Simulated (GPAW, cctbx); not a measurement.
## SnIr: deformation density and structure factors from DFT

Aim: compute the bonding part of the density of SnIr, find which reflections carry it, and see how it biases an ordinary refinement.

The structure was built from the NiAs structure type, with a starting volume within about 10 % of a database entry's, and then relaxed; it need not be the stable form. All numbers below are calculated.

## 1. Find the equilibrium geometry

The density hangs on the geometry, so cell and atoms are relaxed first, with the symmetry held. The cutoff is set higher than for the density because stress converges slowly with plane waves.

Settings: GPAW 26.7.0, PBE, 570 eV, 6×6×3 k-points (along the axes of the calculation cell), Fermi–Dirac width 0.1 eV, BFGS to 0.03 eV/Å.

```text
cell
1.0
     3.914237357    0.000000000    0.000000000
    -1.957118679    3.389828988    0.000000000
     0.000000000    0.000000000    5.792699444
Sn Ir
2 2
Direct
0.000000000 0.000000000 0.000000000
0.000000000 0.000000000 0.500000000
0.333333333 0.666666667 0.250000000
0.666666667 0.333333333 0.750000000
```

```console
$ OMP_NUM_THREADS=1 mpirun -n 4 gpaw python run.py > gpaw.log
```

```text
BFGS:    0      -25.697925        1.748613
BFGS:    1      -25.748342        1.491143
BFGS:    2      -25.866915        0.427773
BFGS:    3      -25.876785        0.456314
...
BFGS:   12      -26.414909        0.268101
BFGS:   13      -26.475792        0.047659
BFGS:   14      -26.476712        0.013655
cell  3.1652 3.1652 8.3700  90.00 90.00 120.00
volume 72.619 A^3, largest force 0.000 eV/A, largest stress 0.12 GPa
```

The cell moved far, while the k-mesh and basis were chosen for the start, so the final shape may be somewhat biased.

After 14 steps the volume has changed by -5.5 % and the energy by -0.779 eV; the largest stress left is 0.12 GPa. It took 4.1 min on 4 cores of Arm Neoverse N1 (shared host), peak memory 1 GiB.

Relaxed structure: P6_3/mmc (no. 194), a = 3.1652 Å, b = 3.1652 Å, c = 8.3700 Å, α = 90.00°, β = 90.00°, γ = 120.00°.

```
atom  mult.    x    y    z
 Ir1      2  1/3  2/3  1/4
 Sn1      2    0    0    0
```

## 2. The all-electron density

X-rays see the whole electron density, so the PAW density is rebuilt with its core regions. Subtracting spherical free atoms from the same code cancels the cores and leaves the deformation density Δρ, the part due to bonding.

Settings: PBE, 450 eV, 8×8×3 k-points (along the axes of the calculation cell), Fermi–Dirac width 0.1 eV; primitive cell of 4 atoms.

```console
$ OMP_NUM_THREADS=1 mpirun -n 4 gpaw python run.py > gpaw.log
```

```text
|iter:   1|       0s |  -26.764066 | +0.19 |       |
|iter:   2|       2s |  -26.603122 | -1.83 | -1.41 |
|iter:   3|       3s |  -26.306957 | -2.00 | -1.49 |
...
|iter:   8|       9s |  -26.319446c| -6.61 | -4.12c|
|iter:   9|      10s |  -26.319444c| -7.18 | -4.59c|
|iter:  10|      11s |  -26.319444c| -7.51c| -4.91c|
```

```text
grid (32, 32, 84)  electrons 254.000  moved by bonding 0.761 e
deformation density beyond 0.5 A of the nuclei: max 0.079, min -0.227 e/A^3
atom        x       y       z   Voronoi charge  moment
Ir1    0.3333  0.6667  0.2500     -0.173       0.00
Ir2    0.6667  0.3333  0.7500     -0.173       0.00
Sn3    0.0000  0.0000  0.0000      0.173       0.00
Sn4    0.0000  0.0000  0.5000      0.173       0.00
mean inner potential of superposed free atoms 29.515 V
total magnetic moment 0.000 muB
```

Deformation density in a plane through the shortest contact of the Ir atom at the origin, in 0.01 e/Å³ (clipped at ±99); x from -1.6 to 4.4 Å, y from 2.4 down to -2.4 Å:

```text
 -2  -6  -2   .   0  -5   0   2   1   1   1   1   0   0   1   1
 -2  -4  -5  -4  -5  -2   1   1   1   1   1   0  -1  -1  -1   0
 -1   0   1   2   2   1   1   1   1   1   1   0  -1  -2  -1   1
  0   2   4   5   4   1   0   0   1   1   1  -2  -3  -2   1   3
  2   4   2   2   6  -1  -3   0   1  -1  -5  -6  -6  -3   2   4
  2   4   1 -16   .   4   0   2   2  -5  -3   .  -2  -4   3   5
  1   1   4   .   .   .   6   5   3  -4   .   .   .  -4   3   5
  0  -1  -1   4   . -17   1   5   3  -4  -2   .  -3  -5   2   2
  0   0  -3  -2   4   2   2   4   2  -3  -6  -6  -5  -1   1   0
  1   1   0  -1   0   3   4   3   0  -2  -3  -2   1   1   1   0
  1   1   1   0   0   1   2   1  -1  -2  -1   0   1   1   1   1
  1   1   0  -1  -1  -1   0   0  -1  -1  -1   0   1   1   1   1
  1   1   0  -1  -2  -1   0   1   1   0   0   1   1   1   1   2
```

Atoms in or within 0.15 Å of the plane: Ir (0.0, 0.0), Sn (2.8, 0.0) Å. Dots mark points within about 0.45 Å of a nucleus; large values next to them are atomic features.

Ir gains most (-0.17 e) and Sn loses most (+0.17 e), as electronegativity suggests. Along the shortest contact from the Ir atom at the map's origin, Ir–Sn at 2.78 Å, Δρ is +0.05 e/Å³ at the midpoint and highest, +0.06, 0.72 Å from Ir (points within 0.5 Å of a nucleus left out): little piles up between the atoms. At the midpoints of other shortest contacts it is +0.01 (Ir–Ir, 3.17 Å) and 0.00 (Sn–Sn, 3.17 Å) e/Å³. Point values carry grid noise of about 0.01 e/Å³. The run needed 10 iterations, 20 s.

## 3. From the density to structure factors

The Fourier components of Δρ, added to those of the free atoms, give the static X-ray structure factors; the Mott–Bethe relation turns them into the Fourier components V of the potential that fast electrons feel.

```text
static structure factors of the conventional cell: F in electrons, V (Mott-Bethe) in volts
   h  k  l      d  |F| table  |F| free   |F| DFT   change   |V| free  |V| DFT  change %
   0  0  2  4.1850    52.536    52.511    52.900    0.389     1.646    1.216    -26.1
   1  0  0  2.7411    16.125    16.189    16.018   -0.172     3.230    3.311      2.5
   1  0  1  2.6050   114.002   113.892   114.013    0.122     8.342    8.290     -0.6
   1  0  2  2.2930   142.311   142.218   142.095   -0.123    11.543   11.584      0.4
   0  0  4  2.0925   200.560   200.376   199.855   -0.521    14.819   14.964      1.0
   1  0  3  1.9553   105.579   105.445   105.277   -0.167     6.738    6.779      0.6
   1  0  4  1.6633    11.792    11.811    11.837    0.026     1.954    1.949     -0.2
   1  1  0  1.5826   181.299   181.136   181.149    0.013    11.519   11.516     -0.0
   1  1  2  1.4803    44.610    44.557    44.482   -0.075     1.306    1.316      0.8
   1  0  5  1.4287    94.228    94.147    94.177    0.030     5.053    5.049     -0.1
   0  0  6  1.3950    43.902    43.857    43.785   -0.072     1.246    1.255      0.7
   2  0  0  1.3706     9.765     9.765     9.808    0.044     1.569    1.564     -0.3
   2  0  1  1.3526    92.047    91.974    91.899   -0.075     4.780    4.788      0.2
   2  0  2  1.3025   113.724   113.649   113.742    0.093     6.783    6.774     -0.1
```

The largest X-ray change is -0.52 e on 004, 0.3 % of |F|. For electrons V goes as (Z − F)/g², so a change of F counts against Z − F, which is small at low angle and wherever the atoms' terms cancel: |V| of 002 moves by -26.1 % (1.65 to 1.22 V) against +0.7 % in |F|. The tabulated Hartree–Fock atoms differ from the free DFT atoms by up to 0.18 e, so the choice of reference atom matters too.

## 4. How cheap can the run be?

Cutoff and k-mesh: one is changed at a time, to find what the result needs.

```csv
run,ΔF 004 (e),ΔF 002 (e),ΔF 100 (e),q(Ir) (e),moved (e),time
450 eV 8×8×3,-0.521,+0.389,-0.172,-0.173,0.761,20 s
250 eV 8×8×3,-0.524,+0.377,-0.164,-0.170,0.831,12 s
350 eV 8×8×3,-0.521,+0.389,-0.175,-0.169,0.788,16 s
750 eV 8×8×3,-0.522,+0.388,-0.174,-0.172,0.787,34 s
450 eV 3×3×1,-0.317,+0.467,-0.164,-0.177,0.782,9.6 s
450 eV 5×5×2,-0.474,+0.421,-0.171,-0.179,0.765,14 s
```

Within 0.01 e of the base on all three: 350 eV 8×8×3 and 750 eV 8×8×3. The largest error, 0.204 e, comes with 450 eV 3×3×1. Times are from shared hosts.

## 5. What a spherical-atom refinement makes of it

Routine crystallography fits spherical atoms. To see the bias, intensities are simulated from tabulated atoms plus the DFT change ΔF, so that bonding alone can misfit (2224 reflections of the full sphere, merged to the counts below, to 0.5 Å, 1 % proportional noise plus counting noise, assumed isotropic U as listed, Δρ smeared by the mean U) and refined with cctbx over different ranges.

| range | data | R1 | GooF | U Ir1 (true 0.0052) | U Sn1 (true 0.0062) | largest shift (Å) | Δρ max, min (e/Å³) |
| --- | --- | --- | --- | --- | --- | --- | --- |
| all data | 147 | 0.0029 | 1.08 | 0.0052 | 0.0062 | 0.0000 | 0.57, -0.36 |
| low resolution, d > 0.84 | 37 | 0.0027 | 1.27 | 0.0052 | 0.0061 | 0.0000 | 0.17, -0.19 |
| high order, d < 0.75 | 97 | 0.0028 | 0.99 | 0.0051 | 0.0061 | 0.0000 | 0.52, -0.46 |
| occupancies free, d > 0.7 | 59 | 0.0026 | 1.13 | 0.0052 | 0.0062 | 0.0000 | 0.21, -0.20 |

With all data GooF is 1.08, so at this noise the bonding hardly shows; the top residual peak lies 1.09 Å from Sn and 2.08 Å from Ir. No U is off by more than 3 s.u. at low resolution. Symmetry fixes every coordinate, so the shifts are zero by construction. With Ir1 held at 1 and the scale free, the other occupancies refine to Sn1 0.999(0.001), within three s.u. of full.

## 6. Answer

Bonding moves 0.76 e in the primitive cell of SnIr and changes the structure factors of the conventional cell in the table above by at most 0.52 e (004, 0.3 %), and among reflections above 2 % of the strongest by up to 1.1 % (100). The shortest bond, Ir–Sn, has Δρ = +0.05 e/Å³ at its midpoint. Within 0.01 e of the base on all three: 350 eV 8×8×3 and 750 eV 8×8×3. The largest error, 0.204 e, comes with 450 eV 3×3×1. With all data GooF is 1.08, so at this noise the bonding hardly shows. Limits: static density, frozen cores, no spin–orbit coupling.

[Outputs are excerpts: Python notices, other lines and further rows are left out; steps that failed or that the build refused (PBEsol, TPSS) are not shown.]

[Logs are printed without paths, hosts, clocks, repeated set-up lines and the standing remarks that a program may print on its own settings, such as how far it seeks lower states.]
